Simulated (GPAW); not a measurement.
**Local fields in the sheet polarisability of PtS2 (1T monolayer)**

Wanted: the sheet polarisability of PtS2 (1T monolayer), with cost.

Method: LDA and many-body steps on it, plane waves, in GPAW 26.7.0.

This is a report of a sequence of runs, with most program output left out.

### Step 1. The starting structure

The cell holds 3 atoms: 1 Pt and 2 S. Its edges and angles: a = 3.507 Å, b = 3.507 Å, c = 13.900 Å, α = 90.0°, β = 90.0°, γ = 120.0°. Vacuum lies along c.

As a file:

```
Pt S
1.0
     3.50749    0.00000    0.00000
    -1.75374    3.03757    0.00000
     0.00000    0.00000   13.90000
Pt S
1 2
Cartesian
  0.0000 0.0000 6.9500
  0.0000 2.0250 8.1622
  1.7537 1.0125 5.7378
```

The structure was relaxed with LDA. The runs that relaxed it are not among those shown. Spin-orbit coupling is left out unless a step names it.

### Step 2. Empty states on the mesh, 15×15×1 mesh, 196 bands

This step: GPAW 26.7.0; DFT, LDA, plane waves, PAW.

The sums over transitions need many empty states on a uniform mesh; this step solves for them.

File run.py:

```python
import json
import numpy as np
from gpaw.mpi import world
from gpaw import GPAW

calc = GPAW('gs.gpw').fixed_density(kpts={'size': (15, 15, 1), 'gamma': True},
    nbands=228,
    convergence={'bands': 196},
    txt='nscf.txt')
calc.write('full.gpw', mode='all')
res = {}
kpts = calc.get_ibz_k_points()
res['kpts'] = kpts
res['eigenvalues'] = [calc.get_eigenvalues(kpt=k) for k in range(len(kpts))]
res['n_electrons'] = calc.get_number_of_electrons()

if world.rank == 0:
    with open('result.json', 'w') as f:
        json.dump(res, f, default=lambda x: x.tolist())
```

Launch:

```bash
mpirun -n 4 gpaw python run.py
```

It took 3.2 min on 4 MPI ranks of Arm Neoverse V1, shared host; peak memory 1.2 GiB.

This step gave:

```
gap                                                           : 1.836 eV
k of the valence top                                          : 0.1333, 0, 0
k of the conduction bottom                                    : 0.2667, 0, 0
least direct gap                                              : 1.934 eV
k points computed                                             : 27
lowest point of the top converged band, above the valence top : 65.6740 eV
```

On this mesh the gap is 1.836 eV.

### Step 3. RPA response

The response function is computed on a frequency grid, with local fields up to the given cutoff.

This step: linear response, RPA, on LDA, plane waves, PAW.

File run.py:

```python
import json
import numpy as np
from gpaw.mpi import world
from gpaw.response.df import DielectricFunction

df = DielectricFunction('full.gpw',
    ecut=50,
    nbands=196,
    eta=0.2,
    frequencies={'type': 'nonlinear', 'domega0': 0.05, 'omega2': 10.0},
    intraband=False,
    truncation='2D',
    txt='df.txt')
res = {'optical': {}, 'eels': []}
for d in 'x':
    y0, y = df.get_polarizability(direction=d, xc='RPA', filename=None)
    res['optical'][d] = [y0.real, y0.imag, y.real, y.imag]
res['w'] = df.get_frequencies()
for q_c in [[0.0666666667, 0, 0], [0.2, 0, 0], [0.4666666667, 0, 0], [0.8, 0, 0], [1.2, 0, 0]]:
    res['eels'].append(df.get_eels_spectrum(q_c=q_c, xc='RPA', filename=None))

if world.rank == 0:
    with open('result.json', 'w') as f:
        json.dump(res, f, default=lambda x: x.tolist())
```

Launch:

```bash
mpirun -n 4 gpaw python run.py
```

It took 3.3 min on 4 MPI ranks; peak memory 2.1 GiB.

Numbers from this step:

```
static polarisability of the sheet (Å) : 5.441
the same without local fields          : 6.080
```

The static value is 5.44.

RPA, broadening 0.2 eV. Im polarisability of the sheet against photon energy; read off at these points:

```
photon energy (eV)  xx, no local fields (Å)  xx, local fields (Å)
               0.0                        0                     0
               1.0                    0.445                 0.378
               2.0                     7.87                  6.47
               2.2                     10.1                  8.56
               3.0                     6.88                  5.96
               4.0                     4.07                  3.98
               5.0                     1.97                  1.98
               6.0                     2.09                  2.07
               6.8                     3.40                  3.16
               7.0                     3.37                  3.28
               7.4                     3.38                  3.48
               8.0                     2.54                  2.55
               9.0                     1.26                  1.18
              10.0                     1.23                  1.02
              11.0                     1.20                 0.945
              12.0                     1.73                  1.31
              13.0                     1.46                  1.29
              14.0                    0.951                 0.786
              15.0                    0.701                 0.560
              16.0                    0.488                 0.549
              17.0                    0.344                 0.475
              18.0                    0.259                 0.356
              19.0                    0.203                 0.289
              20.0                    0.149                 0.249
              21.0                    0.118                 0.202
              22.0                    0.112                 0.179
              23.0                   0.0983                 0.170
              24.0                   0.0813                 0.134
              25.0                   0.0749                 0.105
              26.0                   0.0802                0.0962
              27.0                   0.0745                0.0826
              28.0                   0.0655                0.0771
              29.0                   0.0617                0.0750
              30.0                   0.0607                0.0672
              31.0                   0.0602                0.0586
              32.0                   0.0539                0.0517
              33.0                   0.0458                0.0427
              34.0                   0.0429                0.0370
              35.0                   0.0403                0.0346
              36.0                   0.0353                0.0288
              37.0                   0.0343                0.0262
              38.0                   0.0303                0.0220
              39.0                   0.0317                0.0216
```

### Step 4. RPA response, local-field cutoff (15×15×1 mesh, 196 bands, screening to 5 eV, broadening 0.2 eV)

Changes to run.py since step 3:

```diff
@@ -6,3 +6,3 @@
 df = DielectricFunction('full.gpw',
-    ecut=50,
+    ecut=5,
     nbands=196,
@@ -18,3 +18,3 @@
 res['w'] = df.get_frequencies()
-for q_c in [[0.0666666667, 0, 0], [0.2, 0, 0], [0.4666666667, 0, 0], [0.8, 0, 0], [1.2, 0, 0]]:
+for q_c in [[0.4666666667, 0, 0]]:
     res['eels'].append(df.get_eels_spectrum(q_c=q_c, xc='RPA', filename=None))
```

Launch:

```bash
mpirun -n 4 gpaw python run.py
```

The job ended after 52 s (4 MPI ranks; peak memory 1.4 GiB; 3.5 min of CPU time).

Numbers from this step:

```yaml
static_polarisability_of_the_sheet_a: 6.080
the_same_without_local_fields: 6.080
```

The static value is 6.08.

RPA, broadening 0.2 eV. Im polarisability of the sheet against photon energy; read off at these points:

```
photon energy (eV)  xx, no local fields (Å)  xx, local fields (Å)
               0.0                        0                     0
               1.0                    0.445                 0.445
               2.0                     7.87                  7.87
               2.2                     10.1                  10.1
               3.0                     6.88                  6.88
               4.0                     4.07                  4.07
               5.0                     1.97                  1.97
               6.0                     2.09                  2.09
               6.8                     3.40                  3.40
               7.0                     3.37                  3.37
               8.0                     2.54                  2.54
               9.0                     1.26                  1.26
              10.0                     1.23                  1.23
              11.0                     1.20                  1.20
              12.0                     1.73                  1.73
              13.0                     1.46                  1.46
              14.0                    0.951                 0.951
              15.0                    0.701                 0.701
              16.0                    0.488                 0.488
              17.0                    0.344                 0.344
              18.0                    0.259                 0.259
              19.0                    0.203                 0.203
              20.0                    0.149                 0.149
              21.0                    0.118                 0.118
              22.0                    0.112                 0.112
              23.0                   0.0983                0.0983
              24.0                   0.0813                0.0813
              25.0                   0.0749                0.0749
              26.0                   0.0802                0.0802
              27.0                   0.0745                0.0745
              28.0                   0.0655                0.0655
              29.0                   0.0617                0.0617
              30.0                   0.0607                0.0607
              31.0                   0.0602                0.0602
              32.0                   0.0539                0.0539
              33.0                   0.0458                0.0458
              34.0                   0.0429                0.0429
              35.0                   0.0403                0.0403
              36.0                   0.0353                0.0353
              37.0                   0.0343                0.0343
              38.0                   0.0303                0.0303
              39.0                   0.0317                0.0317
```

### Step 5. RPA response, fewer bands (15×15×1 mesh, 19 bands, screening to 50 eV, broadening 0.2 eV)

Changes to run.py since step 4:

```diff
@@ -6,4 +6,4 @@
 df = DielectricFunction('full.gpw',
-    ecut=5,
-    nbands=196,
+    ecut=50,
+    nbands=19,
     eta=0.2,
@@ -18,3 +18,3 @@
 res['w'] = df.get_frequencies()
-for q_c in [[0.4666666667, 0, 0]]:
+for q_c in []:
     res['eels'].append(df.get_eels_spectrum(q_c=q_c, xc='RPA', filename=None))
```

Launch:

```bash
mpirun -n 4 gpaw python run.py
```

The job ended after 5.8 s (4 MPI ranks; peak memory 1.6 GiB; 23 s of CPU time).

Numbers from this step:

```yaml
static_polarisability_of_the_sheet_a: 5.058
the_same_without_local_fields: 5.608
```

### Step 6. RPA response, scissors (15×15×1 mesh, 196 bands, screening to 50 eV, broadening 0.2 eV)

Changes to run.py since step 5:

```diff
@@ -7,3 +7,3 @@
     ecut=50,
-    nbands=19,
+    nbands=196,
     eta=0.2,
@@ -12,2 +12,3 @@
     truncation='2D',
+    eshift=0.5,
     txt='df.txt')
```

Launch:

```bash
mpirun -n 4 gpaw python run.py
```

Elapsed: 23 s, on 4 MPI ranks; peak memory 2 GiB.

Numbers from this step:

| Quantity | Value |
| --- | --- |
| static polarisability of the sheet (Å) | 4.741 |
| the same without local fields | 5.256 |

The static value is 4.74.

The Im polarisability of the sheet has structure finer than the step of the table below, so its rows give means over 2 eV, whole bins alone (the curve runs from 0 to 39.8 eV). Peaks (eV: height): xx, no local fields 2.8: 10.2, 7.4: 3.47; xx, local fields 2.8: 8.85, 7.8: 3.44.

RPA, broadening 0.2 eV. Im polarisability of the sheet against photon energy; means over each step:

```
photon energy (eV)  xx, no local fields (Å)  xx, local fields (Å)
                 2                     3.61                  3.06
                 4                     5.33                  4.91
                 6                     2.18                  2.14
                 8                     2.91                  2.87
                10                     1.28                  1.14
                12                     1.46                  1.13
                14                     1.14                 0.978
                16                    0.592                 0.568
                18                    0.302                 0.416
                20                    0.177                 0.268
                22                    0.116                 0.191
                24                   0.0919                 0.153
                26                   0.0783                 0.102
                28                   0.0708                0.0819
                30                   0.0613                0.0722
                32                   0.0569                0.0558
                34                   0.0450                0.0407
                36                   0.0380                0.0321
                38                   0.0324                0.0244
```

### Step 7. RPA response, q off the mesh (15×15×1 mesh, 196 bands, screening to 30 eV, broadening 0.2 eV)

Changes to run.py since step 6:

```diff
@@ -6,3 +6,3 @@
 df = DielectricFunction('full.gpw',
-    ecut=50,
+    ecut=30,
     nbands=196,
@@ -12,3 +12,2 @@
     truncation='2D',
-    eshift=0.5,
     txt='df.txt')
@@ -19,3 +18,3 @@
 res['w'] = df.get_frequencies()
-for q_c in []:
+for q_c in [[0.137, 0, 0]]:
     res['eels'].append(df.get_eels_spectrum(q_c=q_c, xc='RPA', filename=None))
```

Launch:

```bash
mpirun -n 4 gpaw python run.py
```

Wall time 31 s (4 MPI ranks); peak memory 1.6 GiB.

The run stopped with an error after 31 s.

The program's words: ValueError: Requested k-point is not on the grid. Please check that your q-points of interest are commensurate with the k-point grid.

The fault put into this input: q off the mesh.

### Step 8. The runs together

Times are wall times on 4 MPI ranks of Arm Neoverse V1, shared host, good to a factor of about two.

The polarisability of a sheet is α = (ε − 1) L / 4π, with L the height of the cell, and does not depend on L.

```
                                                                                             run  static polarisability (Å)  without local fields     time
                                                                                    RPA response                       5.44                  6.08  3.3 min
RPA response, local-field cutoff (15×15×1 mesh, 196 bands, screening to 5 eV, broadening 0.2 eV)                       6.08                  6.08     52 s
       RPA response, fewer bands (15×15×1 mesh, 19 bands, screening to 50 eV, broadening 0.2 eV)                       5.06                  5.61    5.8 s
         RPA response, scissors (15×15×1 mesh, 196 bands, screening to 50 eV, broadening 0.2 eV)                       4.74                  5.26     23 s
```

### Step 9. Outcome

```
RPA response                                                                                     : static polarisability (Å) 5.44
RPA response, local-field cutoff (15×15×1 mesh, 196 bands, screening to 5 eV, broadening 0.2 eV) : static polarisability (Å) 6.08
RPA response, fewer bands (15×15×1 mesh, 19 bands, screening to 50 eV, broadening 0.2 eV)        : static polarisability (Å) 5.06
RPA response, scissors (15×15×1 mesh, 196 bands, screening to 50 eV, broadening 0.2 eV)          : static polarisability (Å) 4.74
```

**Reading.** In the optical limit the electronic static polarisability (Å) is 5.44, against 6.08 without local fields. RPA response, local-field cutoff (15×15×1 mesh, 196 bands, screening to 5 eV, broadening 0.2 eV): static polarisability (Å) = 6.08. RPA response, fewer bands (15×15×1 mesh, 19 bands, screening to 50 eV, broadening 0.2 eV): static polarisability (Å) = 5.06. RPA response, scissors (15×15×1 mesh, 196 bands, screening to 50 eV, broadening 0.2 eV): static polarisability (Å) = 4.74. ε(0) converges slowly with a Γ-centred mesh, and this one is not shown settled. Unless a shift is named, the levels are those of the density functional, and only a kernel with a long-range part can bind an exciton.

[Paths, hosts, dates, memory and timing lines, banners, echoed tables and standing remarks are left out of the program output.]

[Logs are printed without paths, hosts, clocks, repeated set-up lines and the standing remarks that a program may print on its own settings, such as how far it seeks lower states.]

[Runs of the session that timed out or met a known fault of the program may be left out.]

[Hosts, paths, dates, database ids (printed as entryN), source tags and the programs' standing remarks are cut or masked in the printed files.]
